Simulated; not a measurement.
# Lattice dynamics of NaI (model cell, started as CsCl type), part 2 of 3

Task: relax NaI (model cell, started as CsCl type), then find its harmonic phonons.

DFT PBEsol, scalar-relativistic, plane waves, PAW; PAW set soft_1.

So far. Step 3 (Relaxation): Little changed from the start: no atom moved by 0.005 Å and no cell edge by 0.1 %.

The structure was built from a prototype and need not be the compound's stable phase.

## 4. Relaxing to small forces for the phonons, k-mesh 8×8×8

Phonons need a cell at rest on their own settings, so the relaxation is repeated with tight tolerances on forces and stress on the k mesh and occupations of the first response run.

The input, input.yaml:

```yaml
crystal:
  lattice:
    - [3.9891501308, 0.0, 0.0]
    - [0.0, 3.9891501308, 0.0]
    - [0.0, 0.0, 3.9891501308]
  atoms:
    - { symbol: Na, position: [0.0, 0.0, 0.0] }
    - { symbol: I, position: [0.5, 0.5, 0.5] }
kpoints:
  mp_grid: { grid: [8, 8, 8] }
hamiltonian:
  xc: pbesol
  pseudopotentials: { kind: paw, paw: { folder: soft_1 }, xc_functional: pbe }
scf:
  occupations: { method: fixed }
output:
  forces: true
  stress: true
  eigenvalues: true
  write_density: true
  write_potential: true
  elf: true
  volumetric_format: npy
relax:
  adjacent_minimum: "off"
  f_tol: 0.001
  max_steps: 60
  cell: { stress_tol: 0.01 }
```

Launch:

```sh
> dft run input.yaml --threads 4 --pin off --max-ram 10240MiB --backend cpu --events-out ev --progress --plain --runs-dir out
```

Numbers of over 12 decimals in the logs are rounded to 6 here.

Output:

```text
[...]
Crystal: 2 atoms, lattice volume = 63.481 Å³
Basis set: ecut = 420 eV, 1237 PW (Γ), exchange–correlation on 54×54×54 points (8 copies of the dense FFT grid, shifted against one another)
Bands: 17, of which v1, the nominal top of the filled ones, is band 13 counted from 1 (12 counted from 0)
Symmetry: 48 space group operations
[...]
k-points: 35 of 512
[...]
k-point 34: bands = [... 9 lower, -6.4552, 2.3190, 2.3190, 2.3190, 8.6026, 8.6026, 8.6026, 11.2872]
--- Relaxed structure (3 steps of the walk, 3 accepted, 1 SCFs on fresh bases) ---
[...]
cell:  # Å, volume = 63.4047 Å³
    - [3.987560, 0, 0.0]
    - [0, 3.987560, 0]
    - [0.0, 0, 3.987560]
  atoms:
    - { symbol: Na, position: [0, 0, 0] }
    - { symbol: I, position: [0.5, 0.5, 0.5] }
[key lines of the parts left out:]
SCF converged after 9 iterations
Free energy (F): -8910.505987 eV
Fermi energy:    4.584916 eV
P = ⅓ Tr σ = 0.0003 GPa (0.003 kbar)
```

Run time: 2.5 s. Hardware: 4 threads of AMD EPYC 7R13 (Zen 3), shared host; peak memory 0.41 GiB; 8.2 s of CPU time.

Little changed from the start: no atom moved by 0.005 Å and no cell edge by 0.1 %.

Numbers from this step:

| Quantity | Value |
| --- | --- |
| pressure | 3.38e-4 GPa |
| gap on the k-mesh | 2.267 eV |
| volume per atom | 31.70 Å³ |
| direct gap on mesh | 2.661 eV |

ELF in the ac plane at fractional y = 0.000, with atoms of Na within 0.2 Å of it. It is the smooth field of the valence electrons, not physical close to the nuclei.

Ten even steps from '0' (0.01) to '9' (0.58), each cell a mean:
```
69930000000598
99610000000279
64100000000025
00000011100000
00000111110000
00001111111000
00001111111000
00001111111000
00000111110000
00000011100000
42000000000013
98400000000169
79820000000499
47940000000696
```
Columns run along a (4.0 Å), rows up along c (4.0 Å). Atoms in or near the plane, at fractional coordinates: Na at (0.00, 0.00).

Valence density in the ac plane at fractional y = 0.000, with atoms of Na within 0.2 Å of it. It is the smooth field of the valence electrons, not physical close to the nuclei.

Ten steps, logarithmic in the rise over the least value, from '0' (0 e/Å³) to '9' (21 e/Å³), each cell a mean:
```
97410000000158
65200000000035
21000000000001
00000000000000
00000000000000
00000000000000
00000000000000
00000000000000
00000000000000
00000000000000
11000000000001
53100000000024
87310000000157
98510000000269
```
Columns run along a (4.0 Å), rows up along c (4.0 Å). Atoms in or near the plane, at fractional coordinates: Na at (0.00, 0.00).

Electrostatic potential energy in the ac plane at fractional y = 0.000, with atoms of Na within 0.2 Å of it. With pseudopotentials it is smooth inside the atoms' cores, unlike the true potential.

Ten even steps from '0' (-64 eV) to '9' (9 eV), each cell a mean:
```
01689999999840
35899999999874
88999999999988
99999999999999
99999999999999
99999999999999
99999999999999
99999999999999
99999999999999
99999999999999
88999999999998
56899999999986
02689999999851
00589999999830
```
Columns run along a (4.0 Å; values clipped at the 3rd and 97th percentile), rows up along c (4.0 Å). Atoms in or near the plane, at fractional coordinates: Na at (0.00, 0.00).

The forces vanish by symmetry and the pressure is 0.000 GPa, within the tolerances set. The cell now holds 31.70 Å³/atom.

## 5. A first phonon run

The phonons are first tried on the mesh that the gap suggested.

input.yaml, the sections that differ from step 4:

```yaml
crystal:
  lattice:
    - [3.987560272, 0.0, 0.0]
    - [0.0, 3.987560272, 0.0]
    - [0.0, 0.0, 3.987560272]
  atoms:
    - { symbol: Na, position: [0.0, 0.0, 0.0] }
    - { symbol: I, position: [0.5, 0.5, 0.5] }
output:
  eigenvalues: true
phonons:
  method: dfpt
  dielectric: true
  rigid_motions: translations
  raman: true
# kpoints, hamiltonian, scf: as in step 4
# relax: removed
```

Output:

```text
[...]
Crystal: 2 atoms, lattice volume = 63.405 Å³
Basis set: ecut = 420 eV, 1237 PW (Γ), exchange–correlation on 54×54×54 points (8 copies of the dense FFT grid, shifted against one another)
Bands: 17, of which v1, the nominal top of the filled ones, is band 13 counted from 1 (12 counted from 0)
Symmetry: 48 space group operations
k-points: 75 of 512 (irreducible under 8 space group operations, time reversal used)
[...]
ω (cm⁻¹)  modes    IR ((D/Å)²/amu)  static Raman (Å⁴/amu)  depolarisation
         53.15      2             4.1606                 0.0000               —
        145.04      1             2.0803                 0.0000               —
  optical modes at Γ + LO–TO along q̂ = [0.0000, 0.0000, 1.0000]:
      ω (cm⁻¹)  modes    IR ((D/Å)²/amu)  static Raman (Å⁴/amu)  depolarisation
         53.15      2             4.1606                 0.0000               —
        145.04      1             2.0803                 0.0000               —
[key lines of the parts left out:]
SCF converged after 10 iterations
Free energy (F): -8910.505987 eV
Fermi energy:    4.584916 eV
```

It took 47 s on 4 threads; peak memory 0.9 GiB; 2.8 min of CPU time.

Numbers from this step:

```
sum-rule residual before enforcement                    : 8.83e-5 eV/Å²
miss of the charge sum rule                             : 0.003292 e
estimated error of the dielectric tensor                : 0.01216
estimated error of the Born charges                     : 0.01999 e
point group                                             : m-3m
highest optical mode at the zone centre (no LO-TO term) : 53.15 cm⁻¹
lowest optical zone-centre mode                         : 53.15 cm⁻¹
mean high-frequency dielectric constant                 : 3.842
largest Born charge (third of the trace)                : 1.325 e
mean static dielectric constant                         : 28.61
top of the zone-centre spectrum with the field          : 145.0 cm⁻¹
```

The highest optical mode at Γ without the field comes at 53.1 cm⁻¹, but the log warns of the mesh: “the force constants stand on the 8×8×8 k-mesh, whose period is 13.85 times the interband length at k = (0.0000, 0.0000, 0.0000), direct gap 2.974 eV, under 14: take them and everything formed from them as unconverged”.

## 6. Relaxing to small forces for the phonons, k-mesh 12×12×12

The k mesh is raised to 12×12×12 since a zone-centre run on the first mesh warned that it was too coarse for the force constants, and the cell is relaxed again on it.

input.yaml, the sections that differ from step 5:

```yaml
kpoints:
  mp_grid: { grid: [12, 12, 12] }
output:
  forces: true
  stress: true
  eigenvalues: true
relax:
  adjacent_minimum: "off"
  f_tol: 0.001
  max_steps: 60
  cell: { stress_tol: 0.01 }
# crystal, hamiltonian, scf: as in step 5
# phonons: removed
```

Output:

```text
[...]
Crystal: 2 atoms, lattice volume = 63.405 Å³
Basis set: ecut = 420 eV, 1237 PW (Γ), exchange–correlation on 54×54×54 points (8 copies of the dense FFT grid, shifted against one another)
Bands: 17, of which v1, the nominal top of the filled ones, is band 13 counted from 1 (12 counted from 0)
Symmetry: 48 space group operations
[...]
k-points: 84 of 1728
[...]
k-point 83: bands = [... 9 lower, -6.4556, 2.3188, 2.3188, 2.3188, 8.6025, 8.6025, 8.6025, 11.2872]
--- Relaxed structure (1 steps of the walk, 1 accepted, 1 SCFs on fresh bases) ---
[...]
cell:  # Å, volume = 63.4047 Å³
    - [3.987560272, 0.0, 0.0]
    - [0.0, 3.987560272, 0.0]
    - [0.0, 0.0, 3.987560272]
  atoms:
    - { symbol: Na, position: [0.0, 0.0, 0.0] }
    - { symbol: I, position: [0.5, 0.5, 0.5] }
[key lines of the parts left out:]
SCF converged after 7 iterations
Free energy (F): -8910.506175 eV
Fermi energy:    4.584637 eV
P = ⅓ Tr σ = -0.0021 GPa (-0.021 kbar)
```

The job ended after 2.6 s (4 threads; peak memory 0.46 GiB).

Little changed from the start: no atom moved by 0.005 Å and no cell edge by 0.1 %.

This step gave:

```
pressure : -0.002140 GPa
```

The forces vanish by symmetry and the pressure is -0.002 GPa, within the tolerances set. The cell now holds 31.70 Å³/atom.

## 7. Zone-centre response

The zone centre comes first: it holds the modes that light can see, as far as symmetry allows. The response to a homogeneous field gives the Born charges and the dielectric tensor, and its change with displacement the Raman tensors.

input.yaml, the sections that differ from step 6:

```yaml
output:
  eigenvalues: true
phonons:
  method: dfpt
  dielectric: true
  rigid_motions: translations
  raman: true
# crystal, kpoints, hamiltonian, scf: as in step 6
# relax: removed
```

Output:

```text
[...]
Crystal: 2 atoms, lattice volume = 63.405 Å³
Basis set: ecut = 420 eV, 1237 PW (Γ), exchange–correlation on 54×54×54 points (8 copies of the dense FFT grid, shifted against one another)
Bands: 17, of which v1, the nominal top of the filled ones, is band 13 counted from 1 (12 counted from 0)
Symmetry: 48 space group operations
k-points: 196 of 1728 (irreducible under 8 space group operations, time reversal used)
[...]
SCF iter   1: F=—  HF=-8911.645208 eV  |F-HF|=—  |Δ(HF+E_count)|=         —  Δρ=6.16e-2  dr2=2.36e0  ethr=3.10e-3  ⟨swp⟩=5.0  Hψ=15597  notcnv=0  defer=335
[...]
SCF iter   9: F=-8910.506175 eV  HF=-8910.506175 eV  |F-HF|=1.31e-10  |Δ(HF+E_count)|=   3.33e-9  Δρ=4.05e-7  dr2=9.83e-11  ethr=1.00e-12  ⟨swp⟩=11.5  Hψ=25640  notcnv=0
SCF 1 converged in 9 iterations: F = -8910.506175 eV  dr2 = 9.83e-11
[...]
Bands: 14, of which v1, the nominal top of the filled ones, is band 13 counted from 1 (12 counted from 0)
k-points: 56 of 1728
[...]
Eigensolver: Dense (56 Hₖ)
SCF iter   1: F=—  HF=-8910.499903 eV  |F-HF|=—  |Δ(HF+E_count)|=         —  Δρ=8.52e-5  dr2=9.38e-7  ethr=1.00e-1
[...]
SCF iter   5: F=-8910.499906 eV  HF=-8910.499906 eV  |F-HF|=7.28e-12  |Δ(HF+E_count)|=  2.47e-10  Δρ=2.03e-7  dr2=2.41e-11  ethr=3.63e-12
SCF 1 converged in 5 iterations: F = -8910.499906 eV  dr2 = 2.41e-11
[...]
SCF converged after 9 iterations
Free energy (F): -8910.506175 eV
[...]
Internal energy: -8910.506175 eV  (E = F + TS)
E sigma→0 (E₀):  -8910.506175 eV
Fermi energy:    4.584633 eV
[...]
--- Band table (eV; the first three rows and the last of 196) ---
  k-point 0: bands = [... 9 lower, -7.4416, 3.8779, 3.8779, 3.8779, 6.8517, 9.9997, 9.9997, 15.9532]
  k-point 1: bands = [... 9 lower, -7.4192, 3.5597, 3.8995, 3.8995, 7.0924, 10.0584, 10.2430, 15.3618]
  k-point 2: bands = [... 9 lower, -7.3567, 2.8826, 3.9599, 3.9599, 7.5657, 10.2334, 10.8848, 14.4774]
  k-point 195: bands = [... 9 lower, -6.4556, 2.3188, 2.3188, 2.3188, 8.6025, 8.6025, 8.6025, 11.2872]
[...]
ASR residual: 5.169e-4 → 0.000e0 eV/Å²; symmetrization residual: 7.150e-7 eV/Å²
  ASR residual per site (eV/Å²): 5.17e-4 1.02e-4
  Γ frequencies (cm⁻¹): 0.00 0.00 0.00 53.18 53.18 53.18
  ε∞ (high-frequency dielectric tensor):
        3.837052    -0.000000     0.000000
       -0.000000     3.837052     0.000000
        0.000000     0.000000     3.837052
  ε⁰ (static dielectric tensor: ions relaxed, cell fixed):
       28.491862     0.000000     0.000000
        0.000000    28.491862     0.000000
        0.000000     0.000000    28.491862
  ε⁰ − ε∞ (ionic part):
       24.654810     0.000000     0.000000
        0.000000    24.654810     0.000000
        0.000000     0.000000    24.654810
[...]
Born effective charges Z* (e; rows j = field, columns β = displacement):
    site 0:
         1.32229   -0.00000    0.00000
         0.00000    1.32229    0.00000
         0.00000    0.00000    1.32229
    site 1:
        -1.32229    0.00000    0.00000
        -0.00000   -1.32229    0.00000
         0.00000    0.00000   -1.32229
  Z* charge neutrality: 1.398e-3 e pre-enforcement
  solved inside a basis spanned on kpoints, on 12×12×12 k-points: ε∞ is read to err by 1.1e-2, Z* by 1.9e-2 e (field_mesh: kpoints solves on kpoints); Z* is corrected for what the basis lacks
[...]
optical modes at Γ without the LO–TO term, one row a degenerate level:
      ω (cm⁻¹)  modes    IR ((D/Å)²/amu)  static Raman (Å⁴/amu)  depolarisation
         53.18      3             6.2174                 0.0000               —
  optical modes at Γ + LO–TO along q̂ = [1.0000, 0.0000, 0.0000]:
      ω (cm⁻¹)  modes    IR ((D/Å)²/amu)  static Raman (Å⁴/amu)  depolarisation
         53.18      2             4.1450                 0.0000               —
        144.90      1             2.0725                 0.0000               —
  optical modes at Γ + LO–TO along q̂ = [0.0000, 1.0000, 0.0000]:
      ω (cm⁻¹)  modes    IR ((D/Å)²/amu)  static Raman (Å⁴/amu)  depolarisation
         53.18      2             4.1450                 0.0000               —
        144.90      1             2.0725                 0.0000               —
  optical modes at Γ + LO–TO along q̂ = [0.0000, 0.0000, 1.0000]:
      ω (cm⁻¹)  modes    IR ((D/Å)²/amu)  static Raman (Å⁴/amu)  depolarisation
         53.18      2             4.1450                 0.0000               —
        144.90      1             2.0725                 0.0000               —
```

The job ended after 74 s (4 threads; peak memory 1.2 GiB).

Numbers from this step:

| Quantity | Value |
| --- | --- |
| sum-rule residual before enforcement | 5.17e-4 eV/Å² |
| miss of the charge sum rule | 0.001398 e |
| estimated error of the dielectric tensor | 0.01071 |
| estimated error of the Born charges | 0.01854 e |
| highest optical mode at the zone centre (no LO-TO term) | 53.18 cm⁻¹ |
| lowest optical zone-centre mode | 53.18 cm⁻¹ |
| mean high-frequency dielectric constant | 3.837 |
| largest Born charge (third of the trace) | 1.322 e |
| mean static dielectric constant | 28.49 |
| top of the zone-centre spectrum with the field | 144.9 cm⁻¹ |

Without the LO-TO term. Patterns of degenerate modes are one choice out of their space. The modes at Γ (shares of kinetic energy by element, %):

```csv
mode,frequency (cm⁻¹),symmetry,Na %,I %
1,0.0,acoustic,15,85
2,0.0,acoustic,15,85
3,0.0,acoustic,15,85
4,53.2,T1u,85,15
5,53.2,T1u,85,15
6,53.2,T1u,85,15
```

Displacements in mode 5 (53.2 cm⁻¹), the largest set to 1:
```
Na1  0.00  0.16  1.00
I2   0.00 -0.03 -0.18
```

Optical modes at the zone centre, without and with the macroscopic field of the longitudinal modes; each column is sorted by frequency, so a row need not hold one and the same mode. Modes with and without the field, by row:

```csv
rank among optical modes,no field (cm⁻¹),"q along (1, 0, 0) (cm⁻¹)"
1,53.2,53.2
2,53.2,53.2
3,53.2,144.9
```

Born charge (rows field, columns displacement) (e), principal values of the symmetric part by kind of site:

```csv
atom,atoms with these values,low,middle,high,mean
Na1,1,1.32,1.32,1.32,1.32
I2,1,-1.32,-1.32,-1.32,-1.32
```

In full for Na1:

```
1.32 0.00 0.00
0.00 1.32 0.00
0.00 0.00 1.32
```

High-frequency dielectric tensor:

```
3.84 0.00 0.00
0.00 3.84 0.00
0.00 0.00 3.84
```

Static dielectric tensor (ions relaxed, fixed cell):

```
28.49  0.00  0.00
 0.00 28.49  0.00
 0.00  0.00 28.49
```

Transverse modes. Infrared lines, with heights relative to the strongest:

```csv
position (cm⁻¹),label,relative intensity
53,T1u,100
```

Before it was imposed, the acoustic sum rule was missed by 5.2e-4 eV/Å² and the charge sum rule by 0.0014 e. Small misses are needed for a sound result but don't prove that mesh and cutoff are converged. Against the first mesh the highest mode moved by +0.0 cm⁻¹. The lowest optical mode is real, 53.2 cm⁻¹.

(Part 2 of 3 ends here.)

[Logs are printed without paths, hosts, clocks, repeated set-up lines and the standing remarks that a program may print on its own settings, such as how far it seeks lower states.]

[Hosts, paths, dates, database ids (printed as entryN), source tags and the programs' standing remarks are cut or masked in the printed files.]
